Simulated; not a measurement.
## Si_i (6-fold void) (+1) in a 54-atom cell of SiC (F-43m)

How does the lattice of SiC (F-43m) respond to Si_i (6-fold void) at charge +1, and which states lie at the filling edge? The model is a cell of 54 host atoms with 1 Si put in.

Main program and level: unnamed code; plane-wave PAW DFT, r2SCAN; relaxation and single points of a defect supercell at fixed charge in a uniform background.

### Step 1. Starting point

The cell holds 55 atoms: 28 Si and 27 C. Its edges and angles: a = 9.242 Å, b = 9.242 Å, c = 9.242 Å, α = 60.0°, β = 60.0°, γ = 60.0°. It derives from SiC (space group F-43m). Nearest the centre at fractional (0.208, 0.208, 0.708): Si55 at 0.00 Å, C6 at 1.81 Å, Si23 at 1.81 Å, Si11 at 1.81 Å, C24 at 1.81 Å, C12 at 1.81 Å, Si29 at 1.81 Å, C22 at 2.83 Å. The cell carries charge +1.

Coordinates:

```xyz
55
Lattice="0.0000 6.5349 6.5349 6.5349 0.0000 6.5349 6.5349 6.5349 0.0000" Properties=species:S:1:pos:R:3 pbc="T T T"
Si    0.0000    0.0000    0.0000
C     1.0891    1.0891    1.0891
Si    2.1783    2.1783    0.0000
C     3.2674    3.2674    1.0891
Si    4.3566    4.3566    0.0000
C     5.4457    5.4457    1.0891
Si    2.1783    0.0000    2.1783
C     3.2674    1.0891    3.2674
Si    4.3566    2.1783    2.1783
C     5.4457    3.2674    3.2674
Si    6.5349    4.3566    2.1783
C     7.6240    5.4457    3.2674
Si    4.3566    0.0000    4.3566
C     5.4457    1.0891    5.4457
Si    6.5349    2.1783    4.3566
C     7.6240    3.2674    5.4457
Si    8.7132    4.3566    4.3566
C     9.8023    5.4457    5.4457
Si    0.0000    2.1783    2.1783
C     1.0891    3.2674    3.2674
Si    2.1783    4.3566    2.1783
C     3.2674    5.4457    3.2674
Si    4.3566    6.5349    2.1783
C     5.4457    7.6240    3.2674
Si    2.1783    2.1783    4.3566
C     3.2674    3.2674    5.4457
Si    4.3566    4.3566    4.3566
C     5.4457    5.4457    5.4457
Si    6.5349    6.5349    4.3566
C     7.6240    7.6240    5.4457
Si    4.3566    2.1783    6.5349
C     5.4457    3.2674    7.6240
Si    6.5349    4.3566    6.5349
C     7.6240    5.4457    7.6240
Si    8.7132    6.5349    6.5349
C     9.8023    7.6240    7.6240
Si    0.0000    4.3566    4.3566
C     1.0891    5.4457    5.4457
Si    2.1783    6.5349    4.3566
C     3.2674    7.6240    5.4457
Si    4.3566    8.7132    4.3566
C     5.4457    9.8023    5.4457
Si    2.1783    4.3566    6.5349
C     3.2674    5.4457    7.6240
Si    4.3566    6.5349    6.5349
C     5.4457    7.6240    7.6240
Si    6.5349    8.7132    6.5349
C     7.6240    9.8023    7.6240
Si    4.3566    4.3566    8.7132
C     5.4457    5.4457    9.8023
Si    6.5349    6.5349    8.7132
C     7.6240    7.6240    9.8023
Si    8.7132    8.7132    8.7132
C     9.8023    9.8023    9.8023
Si    5.9903    5.9903    2.7229
```

Known beforehand: the electronic dielectric constant, 7.06, and the static one, 10.43, computed on the host (DFPT, PBEsol, on the r2SCAN cell), and a cell off the functional's own equilibrium shifts the ionic part.

The cell's shortest repeat is 9.2 Å.

Spin is on, and the cell's moment is fixed at 1 μB.

### Step 2. Geometry, r2SCAN

Random displacements of about 0.05 Å break the site symmetry at the start, so that the relaxation can reach a distorted minimum if there is one. Forces are taken on a 2×2×2 shifted mesh. The cell holds 1 electron fewer than the neutral one, with a uniform background that keeps it neutral on the whole. The electron count is odd, so at least one spin is unpaired; this run locks the moment at 1 μB.

Contents of qp1_M1.relax/input.yaml:

```yaml
crystal:
  lattice:
    - [0.0, 2.17829624, 2.17829624]
    - [2.17829624, 0.0, 2.17829624]
    - [2.17829624, 2.17829624, 0.0]
  atoms:
    - { symbol: Si, position: [0.0, 0.0, 0.0] }
    - { symbol: C, position: [0.25, 0.25, 0.25] }
  supercell: [3, 3, 3]
  defects:
    - { interstitial: { symbol: Si, position: [0.208333, 0.208333, 0.708333] } }
total_charge: 1
basis:
  ecutwfc: 500
  xc_grid: 2
hamiltonian:
  xc: r2scan
  pseudopotentials: { kind: paw, paw: { folder: soft_1 } }
kpoints:
  mp_grid: { grid: [2, 2, 2], shift: [0.5, 0.5, 0.5] }
magnetization:
  spin_polarized: true
  initial_magnetization: 1
  spin_locking: { lock_magnetization: hard }
scf:
  occupations: { method: fixed }
  max_iter: 80
output:
  forces: true
  charged_corrections: { epsilon: 7.06, static_epsilon: 10.43 }
relax:
  f_tol: 0.02
  max_steps: 80
  random_displacement: { amplitude: 0.05, seed: 3414 }
checkpoint:
  write: "../qp1_M1.relax.run"
  compress: false
  write_wavefunctions: true
  write_every: 100000
```

Started as:

```
> dft run input.yaml --threads 4 --pin off --max-ram 7536MiB --backend cpu --events-out ev --progress --plain --runs-dir out
```

Numbers of over 12 decimals in the logs are rounded to 6 here.

Log:

```text
[... repeated set-up lines and file paths are left out, and long positions are rounded to six places ...]
Warning: This run holds its total moment fixed (magnetization.spin_locking.lock_magnetization: hard) and mixes its density by anderson or broyden (scf.mixing.algorithm, typed or taken by auto). [...]
Engine: dft, x86_64-unknown-linux-gnu
Pseudopotentials: kind: paw
Pseudopotential: Si, paw, valence charge 4, recommended cutoff 500 eV (meta_gga), soft_1/Si.paw
Pseudopotential: C, paw, valence charge 4, recommended cutoff 500 eV (meta_gga), soft_1/C.paw
Functional definition: r2SCAN
  parameter k0 = 0.174
  parameter k1 = 0.065
  parameter a1 = 4.9479
  exchange = r2scan_x(k0 = k0, k1 = k1, a1 = a1)
  correlation = r2scan_c
Crystal: 55 atoms, lattice volume = 558.142 Å³
Basis set: ecut = 500 eV, 14163 PW (Γ), exchange–correlation on 144×144×144 points (8 copies of the dense FFT grid, shifted against one another)
Bands: 165, of which v1, the nominal top of the filled ones, is band 110 counted from 1 (109 counted from 0)
Symmetry: 1 space group operations
k-points: 4 of 8 (time reversal used)
Non-local potential: Si, projectors of the file, l = 0: 2, l = 1: 2, l = 2: 1
Non-local potential: C, projectors of the file, l = 0: 2, l = 1: 2, l = 2: 1
PAW form: soft (Blöchl's): semilocal exchange-correlation on the pseudo side does not see the compensation charge
PAW frozen core: Si, regenerated for the run's functional (the file was generated under x = pbe(κ = 0.804, μ = 0.219515), c = pbe(β = 0.066725))
PAW frozen core: C, regenerated for the run's functional (the file was generated under x = pbe(κ = 0.804, μ = 0.219515), c = pbe(β = 0.066725))
PAW one-centre angular grid: Si, 302 points (default); XC on 160 Gauss nodes
PAW one-centre angular grid: C, 302 points (default); XC on 219 of its mesh's 2255 points in the sphere
Initial density: superposition of atomic densities (chi_scale 0.1, normalization cell)
Starting moments: Σ|m| = 1 μB on 55 of 55 sites
Initial wavefunctions: pseudopotential atomic-orbital guess
Functional: x = r2scan, c = r2scan; τ floored in thin density (d = 2e-4 eV/Å³)
SCF iter   1: F=—  HF=-24733.976148 eV  |F-HF|=—  |Δ(HF+E_count)|=         —  Δρ=7.34e-2 (↑7.34e-2 ↓7.31e-2)  dr2=1.50e2  dr2_τ=3.84e0  dr2_m=8.94e-2  M=1.000 μB ∫|m|=1.001 μB  β_m=1.20  ethr=3.10e-3  ⟨swp⟩=5.4  Hψ=4651  notcnv=0  defer=416
preconditioner: auto → Resta (q_TF=auto, 2.334 Å⁻¹)  ε∞=3.9  [insulator: Δε(μ)=0.095 eV  Ē_g=13.697 eV  n_scr=112 (ndim 8)  ℏωp=23.3 eV  f_vac=0.000  ε∞_Penn≈3.9]
spin=Collinear: Resta preconditioning applied to the charge; magnetization (m = ρ↑ − ρ↓) channel mixes plain (no charge-response kernel on spin).
SCF iter   2: F=—  HF=-24704.609299 eV  |F-HF|=—  |Δ(HF+E_count)|=    2.94e1  Δρ=4.28e-2 (↑4.28e-2 ↓4.28e-2)  dr2=5.00e1  dr2_τ=1.98e-1  dr2_m=3.35e-3  M=1.000 μB ∫|m|=1.109 μB  β_m=1.20  ethr=3.10e-3  ⟨swp⟩=3.0  Hψ=2335  notcnv=0  defer=420  κ⁻¹=1.0e0(r=1)
SCF iter   3: F=—  HF=-24694.856595 eV  |F-HF|=—  |Δ(HF+E_count)|=    9.75e0  Δρ=1.59e-2 (↑1.58e-2 ↓1.59e-2)  dr2=3.90e0  dr2_τ=1.96e-2  dr2_m=2.64e-2  M=1.000 μB ∫|m|=1.175 μB  β_m=1.20  ethr=3.10e-3  ⟨swp⟩=3.0  Hψ=2116  notcnv=0  defer=421  κ⁻¹=6.3e-2(r=2)
SCF iter   4: F=—  HF=-24695.318607 eV  |F-HF|=—  |Δ(HF+E_count)|=   4.62e-1  Δρ=1.07e-2 (↑1.07e-2 ↓1.06e-2)  dr2=1.47e0  dr2_τ=7.67e-3  dr2_m=3.38e-3  M=1.000 μB ∫|m|=1.091 μB  β_m=1.20  ethr=1.78e-3  ⟨swp⟩=3.6  Hψ=2007  notcnv=0  defer=427  κ⁻¹=3.8e-3(r=3)
SCF iter   5: F=—  HF=-24695.516747 eV  |F-HF|=—  |Δ(HF+E_count)|=   1.98e-1  Δρ=2.04e-3 (↑1.84e-3 ↓2.04e-3)  dr2=5.09e-2  dr2_τ=7.11e-4  dr2_m=6.91e-3  M=1.000 μB ∫|m|=1.064 μB  β_m=1.20  ethr=6.72e-4  ⟨swp⟩=3.6  Hψ=1851  notcnv=0  defer=427  κ⁻¹=2.2e-4(r=4)
SCF iter   6: F=—  HF=-24695.550199 eV  |F-HF|=—  |Δ(HF+E_count)|=   3.35e-2  Δρ=8.72e-4 (↑8.72e-4 ↓8.26e-4)  dr2=1.90e-2  dr2_τ=8.07e-5  dr2_m=3.78e-4  M=1.000 μB ∫|m|=1.049 μB  β_m=1.20  ethr=2.32e-5  ⟨swp⟩=4.0  Hψ=2403  notcnv=0  defer=428  κ⁻¹=7.5e-5(r=5)
SCF iter   7: F=—  HF=-24695.552319 eV  |F-HF|=—  |Δ(HF+E_count)|=   2.12e-3  Δρ=4.49e-4 (↑4.31e-4 ↓4.49e-4)  dr2=2.77e-3  dr2_τ=2.77e-5  dr2_m=7.40e-5  M=1.000 μB ∫|m|=1.052 μB  β_m=1.20  ethr=8.66e-6  ⟨swp⟩=3.8  Hψ=1923  notcnv=0  defer=428  κ⁻¹=4.0e-5(r=6)
SCF iter   8: F=—  HF=-24695.553036 eV  |F-HF|=—  |Δ(HF+E_count)|=   7.18e-4  Δρ=2.65e-4 (↑2.58e-4 ↓2.65e-4)  dr2=8.53e-4  dr2_τ=5.98e-6  dr2_m=1.01e-5  M=1.000 μB ∫|m|=1.049 μB  β_m=1.20  ethr=1.27e-6  ⟨swp⟩=2.5  Hψ=2241  notcnv=0  defer=428  κ⁻¹=4.2e-6(r=7)
SCF iter   9: F=—  HF=-24695.553348 eV  |F-HF|=—  |Δ(HF+E_count)|=   3.12e-4  Δρ=1.13e-4 (↑1.13e-4 ↓1.12e-4)  dr2=1.56e-4  dr2_τ=9.52e-7  dr2_m=2.16e-6  M=1.000 μB ∫|m|=1.049 μB  β_m=1.20  ethr=3.89e-7  ⟨swp⟩=2.1  Hψ=1872  notcnv=0  defer=428  κ⁻¹=1.3e-6(r=8)
SCF iter  10: F=—  HF=-24695.553439 eV  |F-HF|=—  |Δ(HF+E_count)|=   9.06e-5  Δρ=3.01e-5 (↑2.97e-5 ↓3.01e-5)  dr2=1.59e-5  dr2_τ=7.45e-8  dr2_m=3.33e-7  M=1.000 μB ∫|m|=1.049 μB  β_m=1.20  ethr=7.13e-8  ⟨swp⟩=2.0  Hψ=1799  notcnv=0  defer=428  κ⁻¹=3.8e-7(r=8)
SCF iter  11: F=—  HF=-24695.553442 eV  |F-HF|=—  |Δ(HF+E_count)|=   2.86e-6  Δρ=1.38e-5 (↑1.38e-5 ↓1.33e-5)  dr2=3.52e-6  dr2_τ=1.34e-8  dr2_m=4.56e-8  M=1.000 μB ∫|m|=1.049 μB  β_m=1.20  ethr=4.57e-9  ⟨swp⟩=4.1  Hψ=3765  notcnv=0  κ⁻¹=1.6e-6(r=8)
SCF iter  12: F=-24695.553442 eV  HF=-24695.553442 eV  |F-HF|=1.58e-8  |Δ(HF+E_count)|=   9.96e-8  Δρ=6.17e-6 (↑6.10e-6 ↓6.17e-6)  dr2=5.57e-7  dr2_τ=3.43e-9  dr2_m=1.45e-8  M=1.000 μB ∫|m|=1.049 μB  ethr=1.61e-9  ⟨swp⟩=4.0  Hψ=3116  notcnv=0
SCF 1 converged in 12 iterations: F = -24695.553442 eV  dr2 = 5.57e-7
  greatest PAW one-centre occupation: 0.767 electrons in one spin orbital (limit 2), on the Si atom at site 54 (counted from 0), in its partial waves of l = 0
relax step   1: F+E_penalty+E_count = -24695.55344183 eV  Δ(F+E_penalty+E_count) = +0.000e0 eV  max|allowed force component| = 1.774e1 eV/Å  Δτ_max = 0.0000 Å  (12 SCF iters, dr2 threshold 1.00e-5 eV, accepted)
[... the SCF cycles and remarks between the steps are left out from here to the last step ...]
relax step   2: F+E_penalty+E_count = -24703.52896884 eV  Δ(F+E_penalty+E_count) = -7.976e0 eV  max|allowed force component| = 6.626e0 eV/Å  Δτ_max = 0.1950 Å  (8 SCF iters, dr2 threshold 1.00e-4 eV, accepted)
relax step   3: F+E_penalty+E_count = -24705.68252035 eV  Δ(F+E_penalty+E_count) = -2.154e0 eV  max|allowed force component| = 1.086e0 eV/Å  Δτ_max = 0.1410 Å  (8 SCF iters, dr2 threshold 1.00e-4 eV, accepted)
[...]
relax step  12: F+E_penalty+E_count = -24706.93234839 eV  Δ(F+E_penalty+E_count) = -3.556e-3 eV  max|allowed force component| = 4.157e-2 eV/Å  Δτ_max = 0.0081 Å  (10 SCF iters, accepted)
relax step  13: F+E_penalty+E_count = -24706.93082021 eV  Δ(F+E_penalty+E_count) = +1.528e-3 eV  max|allowed force component| = 1.302e-1 eV/Å  Δτ_max = 0.0106 Å  (9 SCF iters, rejected (line search))
relax step  14: F+E_penalty+E_count = -24706.93270313 eV  Δ(F+E_penalty+E_count) = -3.547e-4 eV  max|allowed force component| = 6.889e-3 eV/Å  Δτ_max = 0.0021 Å  (8 SCF iters, accepted)
relax step  15: F+E_penalty+E_count = -24706.93271816 eV  Δ(F+E_penalty+E_count) = -1.504e-5 eV  max|allowed force component| = 4.338e-3 eV/Å  Δτ_max = 0.0005 Å  (4 SCF iters, accepted)
SCF iter   1: F=—  HF=-24706.932725 eV  |F-HF|=—  |Δ(HF+E_count)|=         —  Δρ=1.30e-5 (↑1.30e-5 ↓1.24e-5)  dr2=2.50e-6  dr2_τ=2.47e-7  dr2_m=1.63e-8  M=1.000 μB ∫|m|=1.038 μB  β_m=1.20  ethr=2.31e-8  ⟨swp⟩=5.0  Hψ=2663  notcnv=0  defer=428
SCF iter   2: F=—  HF=-24706.932725 eV  |F-HF|=—  |Δ(HF+E_count)|=   5.61e-7  Δρ=9.53e-6 (↑9.53e-6 ↓9.30e-6)  dr2=1.32e-6  dr2_τ=2.64e-9  dr2_m=1.80e-9  M=1.000 μB ∫|m|=1.038 μB  β_m=1.20  ethr=1.14e-9  ⟨swp⟩=2.0  Hψ=2038  notcnv=0  defer=428  κ⁻¹=1.0e0(r=1)
SCF iter   3: F=—  HF=-24706.932725 eV  |F-HF|=—  |Δ(HF+E_count)|=   3.15e-8  Δρ=4.63e-6 (↑4.57e-6 ↓4.63e-6)  dr2=3.00e-7  dr2_τ=8.84e-10  dr2_m=1.30e-10  M=1.000 μB ∫|m|=1.038 μB  β_m=1.20  ethr=6.04e-10  ⟨swp⟩=2.0  Hψ=1796  notcnv=0  defer=428  κ⁻¹=2.0e-1(r=2)
SCF iter   4: F=—  HF=-24706.932725 eV  |F-HF|=—  |Δ(HF+E_count)|=   5.66e-8  Δρ=1.45e-6 (↑1.27e-6 ↓1.45e-6)  dr2=3.90e-8  dr2_τ=9.96e-11  dr2_m=2.79e-10  M=1.000 μB ∫|m|=1.038 μB  β_m=1.20  ethr=4.57e-11  ⟨swp⟩=2.8  Hψ=3818  notcnv=0  κ⁻¹=1.0e-2(r=3)
SCF iter   5: F=-24706.932725 eV  HF=-24706.932725 eV  |F-HF|=1.23e-9  |Δ(HF+E_count)|=   1.36e-8  Δρ=4.42e-7 (↑4.42e-7 ↓4.05e-7)  dr2=3.33e-9  dr2_τ=1.15e-11  dr2_m=7.44e-11  M=1.000 μB ∫|m|=1.038 μB  ethr=1.78e-11  ⟨swp⟩=4.0  Hψ=3116  notcnv=0
SCF 16 converged in 5 iterations: F = -24706.932725 eV  dr2 = 3.33e-9
relax step  16: F+E_penalty+E_count = -24706.93272547 eV  Δ(F+E_penalty+E_count) = -7.309e-6 eV  max|allowed force component| = 1.433e-3 eV/Å  Δτ_max = 0.0007 Å  (5 SCF iters, accepted)
NSCF: frozen V_eff on 4 k-points
the band table was solved once a step of the walk had ended and its energy, with any forces and stress, was formed, with the checks that follow a solve (7739 applications of the Hamiltonian). They found nothing against the state; [...]
iter 1 solved again at ethr=1.53e-12 eV; its pass at ethr=3.10e-3 eV (dr2=3.35e-9 eV) is discarded
SCF iter   1: F=—  HF=-24706.932725 eV  |F-HF|=—  |Δ(HF+E_count)|=         —  Δρ=4.43e-7 (↑4.43e-7 ↓4.05e-7)  dr2=3.35e-9  dr2_τ=1.15e-11  dr2_m=7.40e-11  M=1.000 μB ∫|m|=1.038 μB  β_m=1.20  ethr=1.53e-12  ⟨swp⟩=2.6  Hψ=4560  notcnv=0
SCF iter   2: F=-24706.932725 eV  HF=-24706.932725 eV  |F-HF|=7.46e-10  |Δ(HF+E_count)|=   1.10e-9  Δρ=3.25e-7 (↑3.25e-7 ↓3.10e-7)  dr2=1.98e-9  dr2_τ=5.02e-12  dr2_m=8.75e-12  M=1.000 μB ∫|m|=1.038 μB  ethr=1.53e-12  ⟨swp⟩=2.4  Hψ=2231  notcnv=0
SCF 17 converged in 2 iterations: F = -24706.932725 eV  dr2 = 1.98e-9
NSCF: frozen V_eff on 4 k-points
the band table was solved once a step of the walk had ended and its energy, with any forces and stress, was formed, with the checks that follow a solve (4917 applications of the Hamiltonian). They found nothing against the state; [...]
SCF converged after 2 iterations
Stability not checked: this state was not tested for a lower state beside it, because the mixer in use, unlike msr1, does not test its closes by its own steps (another_mixer; see scf.mixing.algorithm and scf.lower_state_search)
Magnetization: 1.0000 μB (110.0000 up, 109.0000 down)
Absolute magnetization: 1.0391 μB (∫|ρ↑−ρ↓|, with the PAW one-centre terms)
Spin contamination: 0.0049 ħ² per cell (⟨S²⟩ above its minimum at these occupations)
Per-site moments (μB) at R_I (Å): [(0.00778722, 0.750180), (0.00774599, 0.761201), (0.00510726, 0.772706), [... 52 left out ...]
Free energy (F): -24706.932725 eV
Harris-Foulkes:  -24706.932725 eV  (|F-HF|=7.46e-10)
Internal energy: -24706.932725 eV  (E = F + TS)
E sigma→0 (E₀):  -24706.932725 eV
Fermi energy:    12.372210 (↑ 12.534560, ↓ 12.070490) eV
--- Per-component energies (eV) ---
  E_band       = 743.141609
  E_kinetic    = 3663.468056
  E_local      = -2543.784430  (includes V_loc(G=0)·N_el)
  E_nonlocal   = 1206.672453
  E_hartree    = 875.662173
  E_xc         = -2789.412998
  E_vxc        = -3230.783507  (∫ρ·V_xc dr)
  E_paw        = -17255.825119  (= ΣΔE_a)
  E_vpaw       = -254.592621  (= ΣTr[D̂ρ^β])
  E_aug_tail   = 0.000407  (compensation charges beyond the density's cutoff)
  E_vtau       = 150.836858  (kinetic-family band-sum trace: ∫τ·v_τ [+ j·A + Jᵃ·Aᵃ] dr)
  E_ewald      = -7860.904245
  E_core_change = -2.809022  (= ΣΔE_core)
  E_smearing   = -0.000000  (= −TS)
  E_closure    = -0.000000  (closes the sum)
  E_deformation_potential = 18.528621  (in the stress; not in F)
  Σ components = -24706.932725   (vs F -24706.932725, Δ=0.00e0)
--- Forces (eV/Å), atoms counted from 1 ---
  atom   1  Si    -0.00047655    -0.00032400     0.00001844
  atom   2  C      0.00073221    -0.00041577    -0.00069689
  [... 3 atoms left out ...]
  atom   6  C      0.00029487     0.00019587    -0.00135468
  [... 3 atoms left out ...]
  atom  10  C      0.00030435     0.00023334    -0.00008967
  atom  11  Si    -0.00007600     0.00024418    -0.00036118
  atom  12  C      0.00066087    -0.00047005     0.00018053
  [... 9 atoms left out ...]
  atom  22  C      0.00015374     0.00041549    -0.00009875
  atom  23  Si     0.00001588    -0.00043043    -0.00044792
  atom  24  C     -0.00039786     0.00080185     0.00057686
  [... 4 atoms left out ...]
  atom  29  Si    -0.00008843    -0.00024085    -0.00055853
  [... 25 atoms left out ...]
  atom  55  Si     0.00043479     0.00024391     0.00132967
  max |Σ_I F_I| component: 8.03e-3 eV/Å
--- Charged-cell corrections in eV (Makov–Payne, q = +1.000 e, ε = 10.430) ---
  F (periodic)     = -24706.932725  (uncorrected; the corrections below are reported, never added to it)
  E_corr1          = +0.242156  (monopole, q²α_M/2εL)
  F Makov-Payne    = -24706.690569  (F + E_corr1; no measured alignment; for a localised charge, not one spread in a band: unchecked)
  no potential alignment in this run, which stands beside a crystal: run the host's input off dft write-host-input, and read the two finished runs by dft place-levels (neither reads a slab, a wire or a sheet, whose cell leaves a vacuum)
--- Band table (eV; the first three rows and the last of 8) ---
  k-point 0 ↑: bands = ["-7.4232", "-5.9471", "-5.1823", "-4.9826", [... 157 left out ...] "18.3833", "18.5305", "18.5777", "18.7030"]
  k-point 1 ↑: bands = ["-7.3554", "-5.9449", "-5.5594", "-5.2148", [... 157 left out ...] "18.2191", "18.2788", "18.3365", "18.5222"]
  [... further k-points left out ...]
--- Relaxed structure (16 steps of the walk, 13 accepted, 0 SCFs on fresh bases) ---
  F+E_penalty+E_count = -24706.93272547 eV   max|allowed force component| = 1.433e-3 eV/Å
  atoms:
    - { symbol: Si, position: [-0.013340, -0.013615, 0.012850] }
    - { symbol: C, position: [0.085535, 0.084982, 0.075193] }
    [... 3 atoms left out ...]
    - { symbol: C, position: [0.087106, 0.086701, 0.749883] }
    [... 3 atoms left out ...]
    - { symbol: C, position: [0.085587, 0.419073, 0.409328] }
    - { symbol: Si, position: [-0.012993, 0.350155, 0.649433] }
    - { symbol: C, position: [0.084826, 0.413767, 0.747851] }
    [... 9 atoms left out ...]
    - { symbol: C, position: [0.419422, 0.085300, 0.409249] }
    - { symbol: Si, position: [0.350489, -0.013410, 0.649334] }
    - { symbol: C, position: [0.413737, 0.084432, 0.748065] }
    [... 4 atoms left out ...]
    - { symbol: Si, position: [0.347547, 0.347568, 0.651054] }
    [... 25 atoms left out ...]
    - { symbol: Si, position: [0.169124, 0.169123, 0.830695] }
```

The job ended after 7.1 min (4 threads of Intel Xeon Gold 6455B (Sapphire Rapids), shared host; peak memory 3.3 GiB; 26 min of CPU time).

Step by step:

| step | energy less that of the first step (eV) | largest force component (eV/Å) |
| --- | --- | --- |
| 1 | 0.0000 | 17.7438 |
| 2 | -7.9755 | 6.6260 |
| 3 | -10.1291 | 1.0859 |
| 4 | -10.4457 | 0.6511 |
| 5 | -10.6683 | 0.9526 |
| 6 | -11.0223 | 0.9861 |
| 7 | -11.2611 | 0.9526 |
| 8 | -11.3582 | 0.3033 |
| 9 | -10.8268 | 2.1239 |
| 10 | -11.3753 | 0.1187 |
| 11 | -11.3701 | 0.2722 |
| 12 | -11.3789 | 0.0416 |
| 13 | -11.3774 | 0.1302 |
| 14 | -11.3793 | 0.0069 |
| 15 | -11.3793 | 0.0043 |
| 16 | -11.3793 | 0.0014 |

Relaxation steps 9, 11, 13 were tried and not accepted.

The atoms that moved most (Å, from the sites as typed, ahead of the random displacement, the mean shift of all atoms taken out):

| atom | dx | dy | dz | length |
| --- | --- | --- | --- | --- |
| Si55 | 0.547 | 0.545 | -0.516 | 0.929 |
| Si23 | -0.197 | 0.001 | 0.021 | 0.198 |
| Si11 | 0.001 | -0.196 | 0.021 | 0.197 |
| Si29 | -0.005 | -0.007 | 0.182 | 0.182 |
| Si1 | -0.001 | -0.001 | -0.180 | 0.180 |
| Si19 | -0.009 | 0.167 | 0.017 | 0.168 |
| Si7 | 0.166 | -0.011 | 0.019 | 0.167 |
| Si41 | -0.045 | 0.020 | 0.039 | 0.063 |

The largest force component ends at 0.0014 eV/Å, within the tolerance of 0.02 eV/Å. The energy fell by 11.38 eV, counted from the randomly displaced start.

Neighbours of Si55 at the end:

| atom | distance (Å) |
| --- | --- |
| C2 | 1.845 |
| C24 | 1.846 |
| C12 | 1.846 |
| C6 | 1.851 |
| Si29 | 2.332 |
| Si7 | 2.341 |
| Si19 | 2.345 |
| Si11 | 2.375 |
| Si23 | 2.378 |
| Si1 | 2.387 |

Among the atoms that came to bonding distance: Si1–Si55 2.39 Å (from 2.83); C2–Si55 1.85 Å (from 2.83); Si7–Si55 2.34 Å (from 2.83).

(Part 1 of 2 ends here.)

[Logs are printed without paths, hosts, clocks, repeated set-up lines and the standing remarks that a program may print on its own settings, such as how far it seeks lower states.]

[Hosts, paths, dates, database ids (printed as entryN), source tags and the programs' standing remarks are cut or masked in the printed files.]

[A defect's name tells the site on which it was built; relaxed atoms can leave that site.]

[For some hosts the program warned that the k-mesh of the response run may be too coarse for force constants and the static dielectric constant; such warnings are not shown here.]
